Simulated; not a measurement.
## MoSO (2H monolayer (Janus)): band gap by G0W0 on PBE

Aim: the quasiparticle gap of MoSO (2H monolayer (Janus)), starting from PBE.

Program: an electronic-structure code. Level of theory: PBE, then G0W0 on it, plane waves, PAW. Results are calculated unless marked as measured.

### 1. The structure

The cell holds 3 atoms: 1 Mo, 1 O and 1 S. Cell: a = 3.151 Å, b = 3.151 Å, c = 33.400 Å, α = 90.0°, β = 90.0°, γ = 120.0°. Vacuum lies along c.

The start is a generated structure, not a measured one. The Coulomb interaction is cut off across the vacuum.

### 2. Relaxation

Gaps follow bond lengths, so the structure is brought to rest first.

This step: DFT, PBE, plane waves, PAW; PAW set soft_1.

input.yaml

```yaml
crystal:
  lattice:
    - [3.15060965, 0.0, 0.0]
    - [-1.575304825, 2.7285079943, 0.0]
    - [0.0, 0.0, 33.4]
  atoms:
    - { symbol: Mo, position: [0.3333333333, 0.6666666667, 0.5] }
    - { symbol: O, position: [0.6666666667, 0.3333333333, 0.5460506857] }
    - { symbol: S, position: [0.6666666667, 0.3333333333, 0.4539493143] }
  periodic: [true, true, false]
kpoints:
  mp_grid: { grid: [9, 9, 1] }
hamiltonian:
  xc: pbe
  pseudopotentials: { kind: paw, paw: { folder: soft_1 } }
scf:
  occupations: { method: fermi_dirac, width: 0.02 }
relax:
  f_tol: 0.01
  max_steps: 100
  cell: {}
```

The run is started by

```bash
$ dft run input.yaml --threads 4 --pin off --max-ram 17510MiB --backend cpu --events-out ev --progress --plain --runs-dir out
```

Numbers of over 12 decimals in the logs are rounded to 6 here.

The log of the run:

```text
Engine: dft, aarch64-unknown-linux-gnu
Pseudopotentials: kind: paw
Pseudopotential: Mo, paw, valence charge 14, recommended cutoff 420 eV (normal), soft_1/Mo.paw
Pseudopotential: O, paw, valence charge 6, recommended cutoff 420 eV (normal), soft_1/O.paw
Pseudopotential: S, paw, valence charge 6, recommended cutoff 420 eV (normal), soft_1/S.paw
Functional definition: PBE
  parameter kappa = 0.804
  parameter beta = 0.066725
  exchange = pbe_x(kappa = kappa, mu = beta*pi^2/3)
  correlation = pbe_c(beta = beta)
Crystal: 3 atoms, lattice volume = 287.122 Å³
Basis set: ecut = 420 eV, 5571 PW (Γ), exchange–correlation on 48×48×450 points (8 copies of the dense FFT grid, shifted against one another)
Bands: 17, of which v1, the nominal top of the filled ones, is band 13 counted from 1 (12 counted from 0)
Symmetry: 6 space group operations
Space group: P3m1 (ITA 156), of the structure as read, at distance tolerance 6.6e-5 Å
k-points: 12 of 81 (time reversal used)
Non-local potential: Mo, projectors of the file, l = 0: 3, l = 1: 2, l = 2: 2, l = 3: 1
Non-local potential: O, projectors of the file, l = 0: 2, l = 1: 2, l = 2: 1
Non-local potential: S, projectors of the file, l = 0: 2, l = 1: 2, l = 2: 1
PAW form: soft (Blöchl's): semilocal exchange-correlation on the pseudo side does not see the compensation charge
PAW one-centre angular grid: Mo, 590 points (default); XC on 64 Gauss nodes
PAW one-centre angular grid: O, 110 points (default); XC on 64 Gauss nodes
PAW one-centre angular grid: S, 110 points (default); XC on 64 Gauss nodes
Initial density: superposition of atomic densities (neutral atoms: chi_scale 0, normalization atom)
Initial wavefunctions: pseudopotential atomic-orbital guess
Functional: x = pbe(κ = 0.804, μ = 0.219515), c = pbe(β = 0.066725)
SCF iter   1: F=—  HF=-6429.519053 eV  |F-HF|=—  |Δ(HF+E_count)|=         —  Δρ=6.75e-2  dr2=2.28e1  ethr=3.10e-3  ⟨swp⟩=17.1  Hψ=2178  notcnv=0
preconditioner: auto → Resta (q_TF=auto, 1.828 Å⁻¹)  ε∞=1.9  [insulator: Δε(μ)=1.097 eV  Ē_g=9.760 eV  σ=0.020 eV  W_gap=1.00  n_scr=18 (ndim 8)  ℏωp=9.3 eV  f_vac=0.797  D(μ)=0.00/eV (n_scr^D=0)  ε∞_Penn≈1.9  vacuum switching on, ρ_ref=6.9e-3 e/Å³]
SCF iter   2: F=—  HF=-6439.420232 eV  |F-HF|=—  |Δ(HF+E_count)|=    9.90e0  Δρ=1.85e-1  dr2=2.53e2  ethr=3.10e-3  ⟨swp⟩=6.9  Hψ=944  notcnv=0  recentre
preconditioner: auto → LDOS  [metal: Δε(μ)=0.104 eV  Ē_g=8.119 eV  σ=0.020 eV  W_gap=0.50  n_scr=18 (ndim 8)  ℏωp=9.3 eV  f_vac=0.804  D(μ)=5.72/eV (n_scr^D=20)  β→1.0]
SCF iter   3: F=—  HF=-6427.070383 eV  |F-HF|=—  |Δ(HF+E_count)|=    1.23e1  Δρ=4.26e-2  dr2=1.08e1  ethr=3.10e-3  ⟨swp⟩=5.4  Hψ=831  notcnv=0  defer=1
SCF iter   4: F=—  HF=-6425.924249 eV  |F-HF|=—  |Δ(HF+E_count)|=    1.15e0  Δρ=1.69e-2  dr2=5.17e0  ethr=3.10e-3  ⟨swp⟩=4.6  Hψ=682  notcnv=0
SCF iter   5: F=—  HF=-6425.526625 eV  |F-HF|=—  |Δ(HF+E_count)|=   3.98e-1  Δρ=7.74e-3  dr2=2.93e-1  ethr=3.10e-3  ⟨swp⟩=4.0  Hψ=457  notcnv=0
SCF iter   6: F=—  HF=-6425.535606 eV  |F-HF|=—  |Δ(HF+E_count)|=   8.98e-3  Δρ=6.20e-3  dr2=4.98e-1  ethr=1.13e-3  ⟨swp⟩=4.0  Hψ=562  notcnv=0
SCF iter   7: F=—  HF=-6425.498843 eV  |F-HF|=—  |Δ(HF+E_count)|=   3.68e-2  Δρ=3.14e-3  dr2=1.21e-1  ethr=1.13e-3  ⟨swp⟩=2.1  Hψ=321  notcnv=0
SCF iter   8: F=—  HF=-6425.490723 eV  |F-HF|=—  |Δ(HF+E_count)|=   8.12e-3  Δρ=1.14e-3  dr2=1.39e-2  ethr=4.64e-4  ⟨swp⟩=2.2  Hψ=294  notcnv=0
SCF iter   9: F=—  HF=-6425.491214 eV  |F-HF|=—  |Δ(HF+E_count)|=   4.91e-4  Δρ=6.29e-4  dr2=1.93e-3  ethr=5.33e-5  ⟨swp⟩=3.2  Hψ=436  notcnv=0
SCF iter  10: F=—  HF=-6425.491000 eV  |F-HF|=—  |Δ(HF+E_count)|=   2.15e-4  Δρ=1.50e-4  dr2=6.36e-5  ethr=7.42e-6  ⟨swp⟩=3.2  Hψ=403  notcnv=0
SCF iter  11: F=—  HF=-6425.490880 eV  |F-HF|=—  |Δ(HF+E_count)|=   1.19e-4  Δρ=4.35e-5  dr2=1.25e-5  ethr=2.45e-7  ⟨swp⟩=4.0  Hψ=451  notcnv=0
SCF iter  12: F=—  HF=-6425.490881 eV  |F-HF|=—  |Δ(HF+E_count)|=   1.29e-6  Δρ=1.09e-5  dr2=2.11e-6  ethr=4.80e-8  ⟨swp⟩=1.9  Hψ=287  notcnv=0
SCF iter  13: F=-6425.490882 eV  HF=-6425.490882 eV  |F-HF|=3.35e-9  |Δ(HF+E_count)|=   2.03e-7  Δρ=5.70e-6  dr2=7.01e-8  ethr=3.85e-10  ⟨swp⟩=7.0  Hψ=1332  notcnv=0
SCF 1 converged in 13 iterations: F = -6425.490882 eV  dr2 = 7.01e-8
  greatest PAW one-centre occupation: 0.999 electrons in one spin orbital (limit 2), on the Mo atom at site 0 (counted from 0), in its partial waves of l = 0
relax step   1: F+E_penalty+E_count = -6425.49088164 eV  Δ(F+E_penalty+E_count) = +0.000e0 eV  max|allowed force component| = 5.154e0 eV/Å  Δτ_max = 0.0000 Å  P = -9.554 N/m  Ω = 287.122 Å³  fix = [c, alpha, beta]  reactions: c -0.000 N/m  (13 SCF iters, dr2 threshold 1.00e-7 eV, accepted)
[... from here on, the SCF cycles and remarks between the steps are left out ...]
relax step   2: F+E_penalty+E_count = -6426.72006272 eV  Δ(F+E_penalty+E_count) = -1.229e0 eV  max|allowed force component| = 1.507e0 eV/Å  Δτ_max = 0.1974 Å  P = -9.780 N/m  Ω = 283.722 Å³  energy of the carried Pulay correction = +5.951e-4 eV  fix = [c, alpha, beta]  reactions: c -0.000 N/m  (9 SCF iters, dr2 threshold 3.00e-7 eV, accepted)
relax step   3: F+E_penalty+E_count = -6426.77031760 eV  Δ(F+E_penalty+E_count) = -5.025e-2 eV  max|allowed force component| = 1.354e0 eV/Å  Δτ_max = 0.0068 Å  P = -8.988 N/m  Ω = 281.681 Å³  energy of the carried Pulay correction = +9.558e-4 eV  fix = [c, alpha, beta]  reactions: c -0.000 N/m  (7 SCF iters, dr2 threshold 3.00e-7 eV, accepted)
relax step   4: F+E_penalty+E_count = -6426.96994186 eV  Δ(F+E_penalty+E_count) = -1.996e-1 eV  max|allowed force component| = 9.297e-1 eV/Å  Δτ_max = 0.0361 Å  P = +2.856 N/m  Ω = 254.625 Å³  energy of the carried Pulay correction = +5.995e-3 eV  fix = [c, alpha, beta]  reactions: c +0.000 N/m  (9 SCF iters, dr2 threshold 3.00e-7 eV, accepted)
relax step   5: F+E_penalty+E_count = -6426.99355427 eV  Δ(F+E_penalty+E_count) = -2.361e-2 eV  max|allowed force component| = 3.091e-1 eV/Å  Δτ_max = 0.0232 Å  P = -0.376 N/m  Ω = 261.436 Å³  energy of the carried Pulay correction = +4.679e-3 eV  fix = [c, alpha, beta]  reactions: c -0.000 N/m  (7 SCF iters, dr2 threshold 3.00e-7 eV, accepted)
relax step   6: F+E_penalty+E_count = -6426.99540578 eV  Δ(F+E_penalty+E_count) = -1.852e-3 eV  max|allowed force component| = 3.896e-2 eV/Å  Δτ_max = 0.0067 Å  P = -0.060 N/m  Ω = 260.649 Å³  energy of the carried Pulay correction = +4.830e-3 eV  fix = [c, alpha, beta]  reactions: c -0.000 N/m  (6 SCF iters, dr2 threshold 3.00e-7 eV, accepted)
relax step   7: F+E_penalty+E_count = -6426.99546597 eV  Δ(F+E_penalty+E_count) = -6.019e-5 eV  max|allowed force component| = 5.468e-4 eV/Å  Δτ_max = 0.0008 Å  P = -0.003 N/m  Ω = 260.501 Å³  energy of the carried Pulay correction = +4.858e-3 eV  fix = [c, alpha, beta]  reactions: c -0.000 N/m  (5 SCF iters, dr2 threshold 9.49e-8 eV, accepted)
relax step   8: F+E_penalty+E_count = -6426.99275213 eV  Δ(F+E_penalty+E_count) = +2.714e-3 eV  max|allowed force component| = 1.144e-3 eV/Å  Δτ_max = 0.0000 Å  P = -0.077 N/m  Ω = 260.501 Å³  fix = [c, alpha, beta]  reactions: c -0.000 N/m  stress off target by 7.73e-2 N/m on what of the cell is left free  SCF on the basis re-selected at this cell (its energy is not comparable with the rows above)  (9 SCF iters)
relax step   9: F+E_penalty+E_count = -6426.99279730 eV  Δ(F+E_penalty+E_count) = -4.517e-5 eV  max|allowed force component| = 5.976e-5 eV/Å  Δτ_max = 0.0003 Å  P = -0.003 N/m  Ω = 260.330 Å³  energy of the carried Pulay correction = +3.242e-5 eV  fix = [c, alpha, beta]  reactions: c -0.000 N/m  (5 SCF iters, dr2 threshold 8.73e-9 eV, accepted)
relax step  10: F+E_penalty+E_count = -6426.99275036 eV  Δ(F+E_penalty+E_count) = +4.695e-5 eV  max|allowed force component| = 4.878e-5 eV/Å  Δτ_max = 0.0000 Å  P = -0.003 N/m  Ω = 260.330 Å³  fix = [c, alpha, beta]  reactions: c -0.000 N/m  stress off target by 3.20e-3 N/m on what of the cell is left free  SCF on the basis re-selected at this cell (its energy is not comparable with the rows above)  (8 SCF iters)
basis re-selected at this cell: Δ(F+E_penalty+E_count) = +4.695e-5 eV, ΔP = -0.001 N/m vs the last step (what re-selecting the basis moved, of the pressure what is left beyond the Pulay correction that the steps carried, after the strain that the cell walked since its last selection, with what the two solves' SCF thresholds leave and, on support functions, any second-order correction that the steps lacked; it is no m [...]
SCF converged after 8 iterations
Free energy (F): -6426.992750 eV
Harris-Foulkes:  -6426.992750 eV  (|F-HF|=4.82e-11)
Internal energy: -6426.992750 eV  (E = F + TS)
E sigma→0 (E₀):  -6426.992750 eV
Fermi energy:    -5.260747 eV
--- Per-component energies (eV) ---
  E_band       = -610.374730
  E_kinetic    = 695.030562
  E_local      = -57329.093756  (includes V_loc(G=0)·N_el)
  E_nonlocal   = 233.638121
  E_hartree    = 28197.115794
  E_xc         = -336.587041
  E_vxc        = -393.600590  (∫ρ·V_xc dr)
  E_paw        = -3981.606454  (= ΣΔE_a)
  E_vpaw       = -210.581377  (= ΣTr[D̂ρ^β])
  E_aug_tail   = 0.000820  (compensation charges beyond the density's cutoff)
  E_ewald      = 26094.509205
  E_smearing   = -0.000000  (= −TS)
  E_closure    = -0.000000  (closes the sum)
  Σ components = -6426.992750   (vs F -6426.992750, Δ=0.00e0)
--- Forces (eV/Å), atoms counted from 1 ---
  atom   1  Mo    -0.00000000     0.00000000    -0.00004866
  atom   2  O     -0.00000000     0.00000000     0.00003107
  atom   3  S     -0.00000000     0.00000000     0.00001794
  max |Σ_I F_I| component: 3.50e-7 eV/Å
--- 2D stress c σ (N/m, compression-positive) ---
       -0.003201      -0.000000      -0.000000
       -0.000000      -0.003201      -0.000000
       -0.000000      -0.000000      -0.000000
  P = ½ c Tr σ = -0.0032 N/m
--- Relaxed structure (8 steps of the walk, 8 accepted, 2 SCFs on fresh bases) ---
  F+E_penalty+E_count = -6426.99275036 eV   max|allowed force component| = 4.878e-5 eV/Å   (the final SCF, on the basis selected at the relaxed cell)
  cell:  # Å, volume = 260.3298 Å³
    - [3.000015, 0, 0]
    - [-1.500007, 2.598089, 0]
    - [0, 0, 33.4]
  atoms:
    - { symbol: Mo, position: [0.333333, 0.666667, 0.504790] }
    - { symbol: O, position: [0.666667, 0.333333, 0.539185] }
    - { symbol: S, position: [0.666667, 0.333333, 0.456025] }
```

Run time: 17 s. Hardware: 4 threads of Arm Neoverse V2, shared host; peak memory 0.53 GiB; 52 s of CPU time.

Relaxation path:

```
step  energy less that of the first step (eV)  largest force component (eV/Å)  volume (Å³)
   1                                   0.0000                          5.1544       287.12
   2                                  -1.2292                          1.5075       283.72
   3                                  -1.2794                          1.3544       281.68
   4                                  -1.4791                          0.9297       254.62
   5                                  -1.5027                          0.3091       261.44
   6                                  -1.5045                          0.0390       260.65
   7                                  -1.5046                          0.0005       260.50
  8*                                  -1.5019                          0.0011       260.50
   9                                  -1.5019                          0.0001       260.33
 10*                                  -1.5019                          0.0000       260.33
```

Relaxation steps marked * repeat the geometry before them on a plane-wave basis chosen anew for their cell, so energy and pressure can jump there.

The run keeps the 6 symmetry operations that it works with, so distortions that break them were not tested.

```
cell as run  before  after  change
      a (Å)   3.151  3.000  -4.8 %
      b (Å)   3.151  3.000  -4.8 %
```

The atoms that moved most (Å, along periodic axes as changes of fractional coordinates times the final cell, across vacuum about the mean position):

```
atom     dx     dy      dz  length
  O2  0.000  0.000  -0.229   0.229
 Mo1  0.000  0.000   0.160   0.160
  S3  0.000  0.000   0.069   0.069
```

Final coordinates:

```xyz
3
Lattice="3.0000 0.0000 0.0000 -1.5000 2.5981 0.0000 0.0000 0.0000 33.4000" Properties=species:S:1:pos:R:3
Mo    0.0000    1.7321   16.8600
O     1.5000    0.8660   18.0088
S     1.5000    0.8660   15.2312
```

### 3. Bands along the symmetry lines

The cheap functional maps the bands first; the places of the edges decide which points the dearer methods must see.

The cell differs from the one that the last finished run ended in (c 33.400 → 28.800 Å).

input.yaml

```yaml
crystal:
  lattice:
    - [3.0000149636, 0.0, 0.0]
    - [-1.5000074818, 2.5980891702, 0.0]
    - [0.0, 0.0, 28.8]
  atoms:
    - { symbol: Mo, position: [0.3333333333, 0.6666666667, 0.5083329186] }
    - { symbol: O, position: [0.6666666667, 0.3333333333, 0.5482210235] }
    - { symbol: S, position: [0.6666666667, 0.3333333333, 0.4517789765] }
  periodic: [true, true, false]
kpoints:
  mp_grid: { grid: [9, 9, 1] }
  band_path:
    path:
      - [0, 0, 0]
      - [0.5, 0, 0]
      - [0.3333333333333, 0.3333333333333, 0]
      - [0, 0, 0]
    npoints: 10
hamiltonian:
  xc: pbe
  pseudopotentials: { kind: paw, paw: { folder: soft_1 } }
scf:
  occupations: { method: fermi_dirac, width: 0.02 }
  n_extra_bands: 5
output:
  eigenvalues: true
  forces: true
  stress: true
  write_density: true
  write_potential: true
  elf: true
  volumetric_format: npy
```

The log of the run:

```text
[...]
Crystal: 3 atoms, lattice volume = 224.476 Å³
Basis set: ecut = 420 eV, 4249 PW (Γ), exchange–correlation on 48×48×400 points (8 copies of the dense FFT grid, shifted against one another)
Bands: 18, of which v1, the nominal top of the filled ones, is band 13 counted from 1 (12 counted from 0)
Symmetry: 6 space group operations
[...]
k-points: 12 of 81 (time reversal used)
[...]
SCF iter   1: F=—  HF=-6430.268215 eV  |F-HF|=—  |Δ(HF+E_count)|=         —  Δρ=7.08e-2  dr2=1.43e1  ethr=3.10e-3  ⟨swp⟩=16.8  Hψ=2364  notcnv=0
[...]
SCF iter  11: F=-6426.992737 eV  HF=-6426.992737 eV  |F-HF|=1.92e-8  |Δ(HF+E_count)|=   1.81e-7  Δρ=5.91e-6  dr2=5.31e-8  ethr=3.85e-10  ⟨swp⟩=30.8  Hψ=2941  notcnv=0
SCF 1 converged in 11 iterations: F = -6426.992737 eV  dr2 = 5.31e-8
[...]
NSCF: frozen V_eff on 31 k-points
WARN: The output density's exchange-correlation potential varies sharply where the density is thin. Do not read a vacuum level from v_tot or v_xc, or from such a field of the output density. On a cell that repeats whose density bears no net charge and no dipole along the vacuum's axis use v_es (v_loc + v_h of the components); under efield.dipole_correction with no amplitude use v_es + v_field, which holds any externa [...]
SCF converged after 11 iterations
Free energy (F): -6426.992737 eV
[...]
Internal energy: -6426.992737 eV  (E = F + TS)
E sigma→0 (E₀):  -6426.992737 eV
Fermi energy:    -5.260533 eV
[...]
--- Forces (eV/Å), atoms counted from 1 ---
  atom   1  Mo    -0.00000000    -0.00000000    -0.00013884
  atom   2  O      0.00000000    -0.00000000     0.00009535
  atom   3  S     -0.00000000    -0.00000000    -0.00000475
  max |Σ_I F_I| component: 4.82e-5 eV/Å
--- 2D stress c σ (N/m, compression-positive) ---
       -0.002765       0.000000       0.000000
       -0.000000      -0.002765      -0.000000
        0.000000       0.000000       0.000000
  P = ½ c Tr σ = -0.0028 N/m
--- Band table (eV; the first three rows and the last of 12) ---
  k-point 0: bands = [... 9 lower, -9.0329, -8.0058, -8.0058, -5.7974, -3.7565, -3.7565, -3.1667, -3.1667, ... 1 higher]
  k-point 1: bands = [... 9 lower, -9.1391, -8.2193, -8.1751, -6.0317, -3.8541, -3.7084, -3.4874, -3.0407, ... 1 higher]
  k-point 2: bands = [... 9 lower, -9.8557, -8.4209, -8.3562, -6.7236, -4.1232, -3.8311, -3.3201, -2.5294, ... 1 higher]
  k-point 11: bands = [... 9 lower, -10.5553, -9.6032, -8.8161, -6.8374, -4.7098, -3.0239, -2.5180, -1.8240, ... 1 higher]
```

The job ended after 4 s (4 threads; peak memory 0.49 GiB).

Numbers from this step:

```yaml
filled_bands: 13
gap: 1.088 eV
valence_top_at: Γ
conduction_bottom_at: K
least_direct_gap: 2.041 eV
cell_height: 28.80 Å
thickness_between_outer_atoms: 2.778 Å
ionisation_potential_top_face: 6.680 eV
electron_affinity_top_face: 5.592 eV
```

The gap is indirect, with the least direct gap 0.95 eV higher.

The electronic bands at the labelled points (eV, zero at the top of the highest nominally filled band):

```
  point  band 10  band 11  band 12  band 13  band 14  band 15  band 16  band 17
      Γ    -3.24    -2.21    -2.21     0.00     2.04     2.04     2.63     2.63
halfway    -4.29    -2.66    -2.55    -1.10     1.66     1.94     2.59     3.41
      M    -4.85    -2.81    -2.15    -1.12     1.94     2.12     3.20     3.97
halfway    -4.26    -3.33    -2.85    -1.04     1.51     2.53     3.38     3.60
      K    -4.76    -3.81    -3.02    -1.04     1.09     2.77     3.28     3.97
halfway    -4.11    -3.17    -2.45    -1.19     1.52     2.12     2.48     3.62
      Γ    -3.24    -2.21    -2.21     0.00     2.04     2.04     2.63     2.63
```

Electrostatic potential energy in the ca plane at fractional y = 0.333, with atoms of O and S within 0.2 Å of it. With pseudopotentials it is smooth inside the atoms' cores, unlike the true potential.

Ten even steps from '0' (-43 eV) to '9' (1 eV), each cell a mean:
```
99999999999999999863257777767999999999999999
99999999999999999720006787201699999999999999
99999999999999999600005787100599999999999999
99999999999999999720016777301799999999999999
99999999999999999864357666778999999999999999
99999999999999999988887534689999999999999999
99999999999999999998886423689999999999999999
99999999999999999988777545789999999999999999
```
Columns run along c (16.0 Å, from fractional 0.20 to 0.76 of the cell; values clipped at the 3rd and 97th percentile), rows up along a (3.0 Å). Atoms in or near the plane, at fractional coordinates: O at (0.55, 0.67), S at (0.45, 0.67).

Valence density in the ca plane at fractional y = 0.333, with atoms of O and S within 0.2 Å of it. It is the smooth field of the valence electrons, not physical close to the nuclei.

Values in e/Å³, 5 rows by 16 columns, each cell a mean:
```
0.0 0.0 0.0 0.0 0.1 0.8 0.8 0.4 1.7 0.4 0.0 0.0 0.0 0.0 0.0 0.0
0.0 0.0 0.0 0.0 0.2 0.8 0.8 0.4 5.1 1.2 0.0 0.0 0.0 0.0 0.0 0.0
0.0 0.0 0.0 0.0 0.1 0.8 0.8 0.4 1.8 0.4 0.0 0.0 0.0 0.0 0.0 0.0
0.0 0.0 0.0 0.0 0.0 0.2 0.4 0.8 0.3 0.1 0.0 0.0 0.0 0.0 0.0 0.0
0.0 0.0 0.0 0.0 0.0 0.2 0.4 0.8 0.3 0.1 0.0 0.0 0.0 0.0 0.0 0.0
```
Columns run along c (16.0 Å, from fractional 0.25 to 0.81 of the cell), rows up along a (3.0 Å). Atoms in or near the plane, at fractional coordinates: O at (0.55, 0.67), S at (0.45, 0.67).

[end of part 1 of 2]

[Paths, hosts, dates, memory and timing lines, banners, echoed tables and standing remarks are left out of the program output.]

[Logs are printed without paths, hosts, clocks, repeated set-up lines and the standing remarks that a program may print on its own settings, such as how far it seeks lower states.]

[Runs of the session that timed out or met a known fault of the program may be left out.]

[Cells called generated may have been cut or substituted from an entry of the Crystallography Open Database or the Materials Project.]

[Hosts, paths, dates, database ids (printed as entryN), source tags and the programs' standing remarks are cut or masked in the printed files.]
